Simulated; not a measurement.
# What SrZrO3 (model cell, started as cubic perovskite with Zr in the octahedra) distorts into, part 2 of 3

Aim: this structure of SrZrO3 (model cell, started as cubic perovskite with Zr in the octahedra) is to be tested for unstable modes, and one is followed downhill.

DFT LDA, scalar-relativistic, plane waves, PAW; PAW set soft_1.

So far, highest frequency on the path or at a solved wavevector (cm⁻¹): step 2 (the dispersion) 876. Also lowest frequency on the path (cm⁻¹): step 2 -195.

The structure was built from a prototype and need not be the compound's stable phase.

**4. The mode frozen in, largest atomic shift 0.45 Å**

The atoms are moved along the unstable eigenvector, the largest shift by 0.45 Å, with the cell fixed.

The input, input.yaml:

```yaml
crystal:
  lattice:
    - [4.0956561794, 4.0956561794, 0.0]
    - [4.0956561794, 0.0, 4.0956561794]
    - [4.0956561794, 0.0, -4.0956561794]
  atoms:
    - { symbol: Sr, position: [0.0, 0.0, 0.0] }
    - { symbol: Sr, position: [0.0, 0.5, 0.5] }
    - { symbol: Zr, position: [0.5, 0.25, 0.75] }
    - { symbol: Zr, position: [0.5, 0.75, 0.25] }
    - { symbol: O, position: [0.5, 0.054936252, 0.054936252] }
    - { symbol: O, position: [0.5, 0.445063748, 0.445063748] }
    - { symbol: O, position: [0.0, 0.5, 0.0] }
    - { symbol: O, position: [0.0, 0.0, 0.5] }
    - { symbol: O, position: [0.5, -0.054936252, 0.554936252] }
    - { symbol: O, position: [0.5, 0.554936252, -0.054936252] }
kpoints:
  mp_grid: { grid: [6, 6, 6] }
hamiltonian:
  xc: lda
  pseudopotentials: { kind: paw, paw: { folder: soft_1 }, xc_functional: pbe }
scf:
  occupations: { method: gaussian, width: 0.02 }
output:
  forces: true
  stress: true
  eigenvalues: true
```

Run with:

```sh
$ dft run input.yaml --threads 4 --pin off --max-ram 16384MiB --backend cpu --events-out ev --progress --plain --runs-dir out
```

Numbers of over 12 decimals in the logs are rounded to 6 here.

Output:

```text
[...]
Crystal: 10 atoms, lattice volume = 137.404 Å³
Basis set: ecut = 420 eV, 2733 PW (Γ)
Bands: 50, of which v1, the nominal top of the filled ones, is band 40 counted from 1 (39 counted from 0)
Symmetry: 16 space group operations
[...]
k-points: 30 of 216
[...]
k-point 0: bands = [... 36 lower, 8.6653, 8.6790, 8.7024, 8.7024, 12.4429, 12.4429, 12.6632, 13.7164, ... 5 higher]
  k-point 1: bands = [... 36 lower, 8.5234, 8.5313, 8.6291, 8.6857, 12.7083, 12.7193, 12.9366, 14.1311, ... 5 higher]
  k-point 2: bands = [... 36 lower, 8.2964, 8.4618, 8.4768, 8.5838, 13.3558, 13.4037, 13.5338, 14.6319, ... 5 higher]
  k-point 29: bands = [... 36 lower, 8.2340, 8.6302, 8.6302, 8.6598, 12.9817, 14.2571, 14.2571, 14.7421, ... 5 higher]
[key lines of the parts left out:]
SCF converged after 9 iterations
Free energy (F): -18394.171948 eV
Fermi energy:    10.622387 eV
P = ⅓ Tr σ = -3.7570 GPa (-37.570 kbar)
```

The job ended after 1.9 s (4 threads of Intel Xeon 6975P-C (Granite Rapids), shared host; peak memory 0.59 GiB; 6.9 s of CPU time).

Numbers from this step:

| Item | Value |
| --- | --- |
| pressure | -3.757 GPa |
| gap on the k-mesh | 3.641 eV |
| energy from the undistorted cell | -45.66 meV/atom |

The energy, extrapolated to zero smearing, is -45.66 meV/atom against the undistorted cell.

The run ends at a pressure of -3.76 GPa, with forces up to 0.066 eV/Å.

**5. Energy along the mode, all amplitudes (two of the runs are shown above)**

An imaginary frequency means negative curvature, so the energy should fall and then rise again as anharmonic terms take over.

This step gave:

```yaml
depth_at_the_lowest_point_sampled: 45.66 meV/atom
largest_atomic_shift_at_that_point: 0.45 Å
```

Table of energy from the parent by largest atomic shift:

```
largest atomic shift (Å)  energy from the parent (meV/atom)
                   0.000                                  0
                   0.040                              -0.71
                   0.080                              -2.80
                   0.140                              -8.26
                   0.220                              -18.8
                   0.320                              -33.5
                   0.450                              -45.7
                   0.600                              -29.8
```

Displacement at unit largest shift by atom:

```
atom  x (Å)  y (Å)  z (Å)  size
 Sr1   0.00   0.00   0.00  0.00
 Sr2   0.00   0.00   0.00  0.00
 Zr3   0.00   0.00   0.00  0.00
 Zr4   0.00   0.00   0.00  0.00
  O5   1.00   0.00   0.00  1.00
  O6  -1.00   0.00   0.00  1.00
  O7   0.00   0.00   0.00  0.00
  O8   0.00   0.00   0.00  0.00
  O9   0.00   0.00  -1.00  1.00
 O10   0.00   0.00   1.00  1.00
```

The lowest of the steps tried is at 0.45 Å, 45.7 meV/atom below the parent; the bottom of the well need not coincide with a step.

**6. Relaxation from the frozen mode**

Starting from the lowest point found, all atoms and the cell are let go, so that strain and other modes of the same symmetry can join in.

Edit input.yaml of step 4 so:

```diff
@@ -22,3 +22,3 @@
 scf:
-  occupations: { method: gaussian, width: 0.02 }
+  occupations: { method: fixed }
 output:
@@ -27 +27,10 @@
   eigenvalues: true
+  write_density: true
+  write_potential: true
+  elf: true
+  volumetric_format: npy
+relax:
+  adjacent_minimum: "off"
+  f_tol: 0.002
+  max_steps: 120
+  cell: { stress_tol: 0.03 }
```

Output:

```text
[...]
Crystal: 10 atoms, lattice volume = 137.404 Å³
Basis set: ecut = 420 eV, 2733 PW (Γ)
Bands: 50, of which v1, the nominal top of the filled ones, is band 40 counted from 1 (39 counted from 0)
Symmetry: 16 space group operations
[...]
k-points: 30 of 216
[...]
SCF iter   1: F=—  HF=-18394.944475 eV  |F-HF|=—  |Δ(HF+E_count)|=         —  Δρ=5.70e-2  dr2=3.27e0  ethr=3.10e-3  ⟨swp⟩=5.6  Hψ=6271  notcnv=0  defer=201
[...]
SCF iter   9: F=-18394.171948 eV  HF=-18394.171948 eV  |F-HF|=2.23e-9  |Δ(HF+E_count)|=   4.46e-8  Δρ=2.38e-6  dr2=8.17e-9  ethr=1.25e-10  ⟨swp⟩=24.8  Hψ=15980  notcnv=0
SCF 1 converged in 9 iterations: F = -18394.171948 eV  dr2 = 8.17e-9
[...]
relax step   1: F+E_penalty+E_count = -18394.17194758 eV  Δ(F+E_penalty+E_count) = +0.000e0 eV  max|allowed force component| = 6.563e-2 eV/Å  Δτ_max = 0.0000 Å  P = -3.757 GPa  Ω = 137.404 Å³  (9 SCF iters, dr2 threshold 1.00e-7 eV, accepted)
Crystal: 10 atoms, lattice volume = 131.890 Å³
Basis set: ecut = 420 eV, 2653 PW (Γ)
[...]
iter 1 solved again at ethr=3.77e-5 eV; its pass at ethr=3.10e-3 eV (dr2=3.02e-2 eV) is discarded
[...]
SCF iter   6: F=-18394.274007 eV  HF=-18394.274007 eV  |F-HF|=3.70e-9  |Δ(HF+E_count)|=   8.95e-6  Δρ=3.03e-5  dr2=6.13e-7  ethr=1.25e-9  ⟨swp⟩=21.5  Hψ=17112  notcnv=0
SCF 2 converged in 6 iterations: F = -18394.274007 eV  dr2 = 6.13e-7
[...]
relax step   2: F+E_penalty+E_count = -18394.27400724 eV  Δ(F+E_penalty+E_count) = -1.021e-1 eV  max|allowed force component| = 3.604e-2 eV/Å  Δτ_max = 0.0626 Å  P = +2.261 GPa  Ω = 131.890 Å³  energy of the carried Pulay correction = +1.504e-2 eV  (6 SCF iters, dr2 threshold 1.00e-6 eV, accepted)
Crystal: 10 atoms, lattice volume = 133.316 Å³
Basis set: ecut = 420 eV, 2661 PW (Γ)
[...]
SCF iter   6: F=-18394.282371 eV  HF=-18394.282371 eV  |F-HF|=1.89e-8  |Δ(HF+E_count)|=   2.49e-7  Δρ=6.78e-6  dr2=4.89e-8  ethr=1.25e-9  ⟨swp⟩=11.3  Hψ=11129  notcnv=0
SCF 3 converged in 6 iterations: F = -18394.282371 eV  dr2 = 4.89e-8
relax step   3: F+E_penalty+E_count = -18394.28237143 eV  Δ(F+E_penalty+E_count) = -8.364e-3 eV  max|allowed force component| = 1.023e-3 eV/Å  Δτ_max = 0.0028 Å  P = +0.126 GPa  Ω = 133.316 Å³  energy of the carried Pulay correction = +1.109e-2 eV  (6 SCF iters, dr2 threshold 1.00e-6 eV, accepted)
[...]
relax step   4: F+E_penalty+E_count = -18394.28253483 eV  Δ(F+E_penalty+E_count) = -1.634e-4 eV  max|allowed force component| = 4.176e-3 eV/Å  Δτ_max = 0.0021 Å  P = -0.006 GPa  Ω = 133.367 Å³  energy of the carried Pulay correction = +1.095e-2 eV  (4 SCF iters, dr2 threshold 5.92e-7 eV, accepted)
[...]
relax step   5: F+E_penalty+E_count = -18394.28255540 eV  Δ(F+E_penalty+E_count) = -2.057e-5 eV  max|allowed force component| = 9.717e-4 eV/Å  Δτ_max = 0.0007 Å  P = +0.005 GPa  Ω = 133.364 Å³  energy of the carried Pulay correction = +1.096e-2 eV  (5 SCF iters, dr2 threshold 1.06e-8 eV, accepted)
[...]
relax step   6: F+E_penalty+E_count = -18394.27409701 eV  Δ(F+E_penalty+E_count) = +8.458e-3 eV  max|allowed force component| = 7.828e-4 eV/Å  Δτ_max = 0.0000 Å  P = -0.111 GPa  Ω = 133.364 Å³  stress off target by 1.56e-1 GPa  SCF on the basis re-selected at this cell (its energy is not comparable with the rows above)  (6 SCF iters)
[...]
relax step   7: F+E_penalty+E_count = -18394.27444087 eV  Δ(F+E_penalty+E_count) = -3.439e-4 eV  max|allowed force component| = 2.260e-4 eV/Å  Δτ_max = 0.0014 Å  P = -0.001 GPa  Ω = 133.261 Å³  energy of the carried Pulay correction = +2.796e-4 eV  (4 SCF iters, dr2 threshold 6.09e-8 eV, accepted)
[...]
SCF iter   1: F=—  HF=-18394.274149 eV  |F-HF|=—  |Δ(HF+E_count)|=         —  Δρ=8.42e-6  dr2=3.69e-8  ethr=4.78e-7  ⟨swp⟩=3.9  Hψ=10587  notcnv=0  defer=236
eigensolver tolerance schedule: the retry pair's looser diagonalisation over-reported the residual by 10359.98 of it (diagonalisation noise at an unbounded share of the residual, at the tolerance the schedule requests for it); recorded, not acted on — ethr = c·dr2/N_el stays at c = 1.0e-1
[...]
SCF iter   2: F=—  HF=-18394.274149 eV  |F-HF|=—  |Δ(HF+E_count)|=   8.06e-8  Δρ=4.74e-6  dr2=1.10e-8  ethr=4.61e-11  ⟨swp⟩=4.0  Hψ=4104  notcnv=0  defer=232
[...]
SCF iter   5: F=-18394.274149 eV  HF=-18394.274149 eV  |F-HF|=7.28e-12  |Δ(HF+E_count)|=  5.09e-11  Δρ=1.61e-7  dr2=1.88e-11  ethr=1.00e-12  ⟨swp⟩=19.4  Hψ=12587  notcnv=0
SCF 8 converged in 5 iterations: F = -18394.274149 eV  dr2 = 1.88e-11
relax step   8: F+E_penalty+E_count = -18394.27414855 eV  Δ(F+E_penalty+E_count) = +2.923e-4 eV  max|allowed force component| = 2.046e-4 eV/Å  Δτ_max = 0.0000 Å  P = -0.003 GPa  Ω = 133.261 Å³  stress off target by 4.29e-3 GPa  SCF on the basis re-selected at this cell (its energy is not comparable with the rows above)  (5 SCF iters)
[...]
SCF converged after 5 iterations
Free energy (F): -18394.274149 eV
[...]
Internal energy: -18394.274149 eV  (E = F + TS)
E sigma→0 (E₀):  -18394.274149 eV
Fermi energy:    9.123972 eV
[...]
--- Forces (eV/Å), atoms counted from 1 ---
  atom   1  Sr     0.00000000     0.00000000     0.00000000
  atom   2  Sr     0.00000000     0.00000000     0.00000000
  atom   3  Zr    -0.00000000     0.00000000    -0.00000000
  atom   4  Zr    -0.00000000     0.00000000     0.00000000
  atom   5  O      0.00020458     0.00000000     0.00000000
  atom   6  O     -0.00020458     0.00000000     0.00000000
  atom   7  O     -0.00000000     0.00000000     0.00000000
  atom   8  O     -0.00000000     0.00000000     0.00000000
  atom   9  O      0.00000000     0.00000000    -0.00020458
  atom  10  O      0.00000000     0.00000000     0.00020458
  max |Σ_I F_I| component: 8.67e-19 eV/Å
--- Stress (GPa, compression-positive) ---
       -0.004290       0.000000       0.000000
        0.000000       0.000019       0.000000
        0.000000       0.000000      -0.004290
  P = ⅓ Tr σ = -0.0029 GPa (-0.029 kbar)
--- Band table (eV; the first three rows and the last of 30) ---
  k-point 0: bands = [... 36 lower, 8.9921, 9.0277, 9.1201, 9.1201, 12.8807, 12.8807, 13.3008, 14.2988, ... 6 higher]
  k-point 1: bands = [... 36 lower, 8.8767, 8.9336, 8.9917, 9.0181, 13.1358, 13.1418, 13.5740, 14.6167, ... 6 higher]
  k-point 2: bands = [... 36 lower, 8.6406, 8.7923, 8.9172, 9.0184, 13.7611, 13.8259, 14.1591, 15.0755, ... 6 higher]
  k-point 29: bands = [... 36 lower, 8.5540, 8.9525, 9.1136, 9.1136, 13.5699, 14.6022, 14.6022, 15.1883, ... 6 higher]
--- Relaxed structure (6 steps of the walk, 6 accepted, 2 SCFs on fresh bases) ---
  F+E_penalty+E_count = -18394.27414855 eV   max|allowed force component| = 2.046e-4 eV/Å   (the final SCF, on the basis selected at the relaxed cell)
  cell:  # Å, volume = 133.2613 Å³
    - [4.015094, 4.133163, 0.0]
    - [4.015094, 0, 4.015094]
    - [4.015094, 0, -4.015094]
  atoms:
    - { symbol: Sr, position: [0, 1.7471521106668266e-19, 1.7471521106668266e-19] }
    - { symbol: Sr, position: [0, 0.5, 0.5] }
    - { symbol: Zr, position: [0.5, 0.250000, 0.750000] }
    - { symbol: Zr, position: [0.5, 0.75, 0.250000] }
    - { symbol: O, position: [0.5, 0.063252, 0.063252] }
    - { symbol: O, position: [0.5, 0.436748, 0.436748] }
    - { symbol: O, position: [0, 0.5, 0.0] }
    - { symbol: O, position: [0, 0.0, 0.5] }
    - { symbol: O, position: [0.5, -0.063252, 0.563252] }
    - { symbol: O, position: [0.5, 0.563252, -0.063252] }
```

Elapsed: 14 s, on 4 threads; peak memory 0.63 GiB.

Relaxation path:

```
step  energy less that of the first step (eV)  largest force component (eV/Å)  pressure (GPa)  volume (Å³)
   1                                   0.0000                          0.0656           -3.76       137.40
   2                                  -0.1021                          0.0360            2.26       131.89
   3                                  -0.1104                          0.0010            0.13       133.32
   4                                  -0.1106                          0.0042           -0.01       133.37
   5                                  -0.1106                          0.0010            0.00       133.36
  6*                                  -0.1021                          0.0008           -0.11       133.36
   7                                  -0.1025                          0.0002            0.00       133.26
  8*                                  -0.1022                          0.0002            0.00       133.26
```

Relaxation steps marked * repeat the geometry before them on a plane-wave basis chosen anew for their cell, so energy and pressure can jump there.

Forces are held to the 16 operations that the run works with; a distortion that breaks them can't arise in this run.

```
conventional cell, symmetrised  before  after  change
                         a (Å)   5.792  5.678  -2.0 %
                         b (Å)   5.792  5.678  -2.0 %
                         c (Å)   8.191  8.266  +0.9 %
              volume (Å³/atom)   13.74  13.33  -3.0 %
```

The atoms that moved most (Å, as changes of fractional coordinates times the final cell):

```
atom      dx     dy      dz  length
  O6  -0.067  0.000   0.000   0.067
 O10   0.000  0.000   0.067   0.067
  O9   0.000  0.000  -0.067   0.067
  O5   0.067  0.000   0.000   0.067
```

This step gave:

```yaml
pressure: -0.002854 GPa
gap_on_the_k_mesh: 3.757 eV
volume_per_atom: 13.33 Å³
```

Valence density in the ac plane of the conventional cell at fractional y = 0.000, with atoms of Sr and Zr and O within 0.2 Å of it. It is the smooth field of the valence electrons, not physical close to the nuclei.

Values in e/Å³, 23 rows by 16 columns, each cell a mean:
```
4.2 3.4 1.2 0.3 0.2 0.2 0.2 0.1 0.1 0.1 0.2 0.2 0.2 0.6 2.4 4.1
2.7 1.7 0.5 0.2 0.2 0.1 0.1 0.1 0.1 0.1 0.1 0.2 0.2 0.3 1.1 2.4
0.9 0.6 0.2 0.1 0.1 0.1 0.2 0.4 0.4 0.3 0.2 0.1 0.1 0.2 0.4 0.8
1.3 0.8 0.3 0.1 0.1 0.2 0.8 1.5 1.6 1.1 0.4 0.1 0.1 0.2 0.5 1.1
4.7 2.2 0.6 0.2 0.1 0.5 1.7 2.5 2.5 2.2 1.0 0.2 0.1 0.3 1.2 3.7
7.7 3.6 0.8 0.2 0.2 0.7 2.1 2.2 1.7 2.5 1.3 0.3 0.1 0.4 1.8 6.1
4.8 2.3 0.6 0.2 0.1 0.5 1.7 2.5 2.5 2.3 1.0 0.3 0.1 0.3 1.2 3.8
1.4 0.8 0.3 0.1 0.1 0.3 0.8 1.5 1.7 1.2 0.5 0.1 0.1 0.2 0.5 1.2
0.9 0.5 0.2 0.1 0.1 0.1 0.2 0.4 0.5 0.3 0.2 0.1 0.1 0.2 0.4 0.8
2.6 1.6 0.5 0.2 0.2 0.1 0.1 0.1 0.1 0.1 0.1 0.2 0.2 0.3 1.0 2.3
4.1 3.3 1.2 0.3 0.2 0.2 0.2 0.1 0.1 0.1 0.2 0.2 0.2 0.6 2.3 4.0
4.0 3.8 1.5 0.4 0.3 0.2 0.2 0.1 0.1 0.1 0.2 0.3 0.3 0.7 2.7 4.2
3.8 2.6 0.9 0.2 0.2 0.2 0.1 0.1 0.1 0.1 0.2 0.2 0.2 0.4 1.7 3.5
1.6 0.9 0.3 0.1 0.1 0.1 0.1 0.2 0.2 0.2 0.1 0.1 0.1 0.2 0.6 1.3
0.8 0.5 0.2 0.1 0.1 0.2 0.4 0.8 0.9 0.6 0.3 0.1 0.1 0.2 0.4 0.7
2.6 1.3 0.4 0.1 0.1 0.4 1.2 2.2 2.3 1.7 0.7 0.2 0.1 0.2 0.8 2.1
6.8 3.1 0.7 0.2 0.2 0.7 2.0 2.4 2.1 2.5 1.2 0.3 0.1 0.4 1.6 5.3
6.9 3.2 0.7 0.2 0.2 0.7 2.0 2.4 2.0 2.5 1.3 0.3 0.1 0.4 1.6 5.4
2.7 1.4 0.4 0.1 0.1 0.4 1.3 2.2 2.4 1.8 0.7 0.2 0.1 0.2 0.8 2.2
0.8 0.5 0.2 0.1 0.1 0.2 0.4 0.8 1.0 0.6 0.3 0.1 0.1 0.2 0.4 0.7
1.5 0.9 0.3 0.1 0.1 0.1 0.2 0.2 0.2 0.2 0.1 0.1 0.1 0.2 0.6 1.3
3.7 2.6 0.8 0.2 0.2 0.2 0.1 0.1 0.1 0.1 0.2 0.2 0.2 0.4 1.7 3.4
4.0 3.7 1.5 0.4 0.3 0.2 0.2 0.1 0.1 0.1 0.2 0.3 0.3 0.7 2.7 4.1
```
Columns run along a (5.7 Å), rows up along c (8.3 Å), edges of the conventional cell, whose origin can differ from the input's. Atoms in or near the plane, at fractional coordinates: Sr at (0.50, 0.75), Sr at (0.50, 0.25), Zr at (0.00, 0.00), Zr at (0.00, 0.50), O at (0.00, 0.75), O at (0.00, 0.25).

Electrostatic potential energy in the ac plane of the conventional cell at fractional y = 0.000, with atoms of Sr and Zr and O within 0.2 Å of it. With pseudopotentials it is smooth inside the atoms' cores, unlike the true potential.

Ten even steps from '_' (-118 eV) to '@' (15 eV), each cell a mean:
```
++++##@@@@@@@@@@@@@@@@@@@@%%**++
****%%@@@@@@@@@@@@@@@@@@@@@@##**
%%%%@@@@@@@@@@@@@@@@@@@@@@@@@@%%
%%@@@@@@@@@@%%****##@@@@@@@@@@%%
**%%@@@@@@%%**..__--%%@@@@@@%%##
++##@@@@@@%%==____..##@@@@@@%%**
**##@@@@@@%%**..__--%%@@@@@@%%##
%%@@@@@@@@@@%%****##@@@@@@@@@@%%
%%%%@@@@@@@@@@@@@@@@@@@@@@@@@@%%
**##%%@@@@@@@@@@@@@@@@@@@@@@##**
++++##@@@@@@@@@@@@@@@@@@@@%%**++
==++##@@@@@@@@@@@@@@@@@@@@%%**++
++**##@@@@@@@@@@@@@@@@@@@@%%**++
####@@@@@@@@@@@@@@@@@@@@@@@@%%##
@@@@@@@@@@@@@@%%%%%%@@@@@@@@@@@@
##%%@@@@@@@@##==--++%%@@@@@@@@%%
**##@@@@@@%%==____..##@@@@@@%%**
**##@@@@@@%%==____..##@@@@@@%%**
##%%@@@@@@@@##--::++%%@@@@@@@@##
@@@@@@@@@@@@@@%%%%%%@@@@@@@@@@@@
##%%@@@@@@@@@@@@@@@@@@@@@@@@%%##
++**%%@@@@@@@@@@@@@@@@@@@@%%**++
==++##@@@@@@@@@@@@@@@@@@@@%%**++
```
Columns run along a (5.7 Å; values clipped at the 3rd and 97th percentile), rows up along c (8.3 Å), edges of the conventional cell, whose origin can differ from the input's. Atoms in or near the plane, at fractional coordinates: Sr at (0.50, 0.75), Sr at (0.50, 0.25), Zr at (0.00, 0.00), Zr at (0.00, 0.50), O at (0.00, 0.75), O at (0.00, 0.25).

ELF in the ac plane of the conventional cell at fractional y = 0.000, with atoms of Sr and Zr and O within 0.2 Å of it. It is the smooth field of the valence electrons, not physical close to the nuclei.

Values, 23 rows by 16 columns, each cell a mean:
```
0.51 0.73 0.52 0.18 0.32 0.42 0.29 0.09 0.06 0.19 0.38 0.40 0.21 0.30 0.71 0.64
0.72 0.63 0.29 0.10 0.20 0.22 0.12 0.07 0.06 0.09 0.18 0.24 0.14 0.14 0.48 0.70
0.35 0.26 0.12 0.07 0.07 0.09 0.21 0.38 0.42 0.28 0.12 0.08 0.08 0.09 0.18 0.32
0.65 0.58 0.39 0.14 0.06 0.27 0.65 0.80 0.82 0.76 0.46 0.11 0.08 0.28 0.52 0.63
0.72 0.80 0.68 0.27 0.12 0.55 0.82 0.65 0.56 0.78 0.75 0.27 0.13 0.51 0.77 0.75
0.46 0.74 0.72 0.32 0.16 0.64 0.80 0.36 0.17 0.64 0.79 0.35 0.15 0.57 0.78 0.59
0.71 0.79 0.68 0.27 0.12 0.56 0.82 0.65 0.53 0.77 0.75 0.28 0.13 0.51 0.78 0.76
0.67 0.61 0.42 0.15 0.06 0.27 0.67 0.81 0.81 0.76 0.48 0.12 0.07 0.28 0.53 0.65
0.35 0.25 0.12 0.07 0.07 0.08 0.20 0.40 0.45 0.32 0.15 0.09 0.07 0.08 0.19 0.32
0.71 0.61 0.27 0.10 0.20 0.22 0.12 0.06 0.07 0.09 0.18 0.23 0.13 0.14 0.48 0.69
0.54 0.74 0.51 0.16 0.31 0.42 0.29 0.10 0.06 0.19 0.38 0.39 0.20 0.29 0.71 0.63
0.33 0.69 0.56 0.19 0.33 0.46 0.34 0.13 0.07 0.23 0.43 0.42 0.21 0.34 0.73 0.51
0.70 0.74 0.42 0.13 0.27 0.34 0.21 0.07 0.05 0.13 0.29 0.33 0.17 0.22 0.65 0.74
0.54 0.41 0.16 0.07 0.13 0.14 0.11 0.16 0.17 0.11 0.10 0.14 0.10 0.09 0.28 0.50
0.42 0.34 0.21 0.09 0.06 0.15 0.43 0.64 0.69 0.55 0.24 0.07 0.06 0.15 0.29 0.39
0.78 0.76 0.57 0.21 0.08 0.43 0.78 0.79 0.77 0.82 0.65 0.19 0.10 0.41 0.70 0.78
0.56 0.77 0.71 0.31 0.15 0.62 0.80 0.46 0.30 0.70 0.79 0.33 0.14 0.55 0.78 0.65
0.54 0.75 0.72 0.31 0.15 0.63 0.81 0.45 0.27 0.68 0.78 0.34 0.14 0.56 0.79 0.65
0.78 0.76 0.59 0.22 0.09 0.44 0.80 0.80 0.76 0.82 0.66 0.20 0.10 0.42 0.71 0.78
0.43 0.36 0.23 0.10 0.06 0.14 0.43 0.67 0.70 0.57 0.28 0.07 0.06 0.15 0.30 0.41
0.52 0.38 0.14 0.08 0.13 0.13 0.10 0.16 0.19 0.13 0.11 0.13 0.09 0.09 0.28 0.48
0.71 0.74 0.41 0.13 0.27 0.33 0.20 0.07 0.05 0.12 0.28 0.33 0.17 0.22 0.64 0.74
0.34 0.70 0.56 0.20 0.34 0.46 0.33 0.11 0.07 0.22 0.42 0.42 0.22 0.34 0.72 0.50
```
Columns run along a (5.7 Å), rows up along c (8.3 Å), edges of the conventional cell, whose origin can differ from the input's. Atoms in or near the plane, at fractional coordinates: Sr at (0.50, 0.75), Sr at (0.50, 0.25), Zr at (0.00, 0.00), Zr at (0.00, 0.50), O at (0.00, 0.75), O at (0.00, 0.25).

The distorted start has space group I4/mcm; the relaxation ends in I4/mcm.

(Continued in part 3 of 3.)

[Logs are printed without paths, hosts, clocks, repeated set-up lines and the standing remarks that a program may print on its own settings, such as how far it seeks lower states.]

[Hosts, paths, dates, database ids (printed as entryN), source tags and the programs' standing remarks are cut or masked in the printed files.]
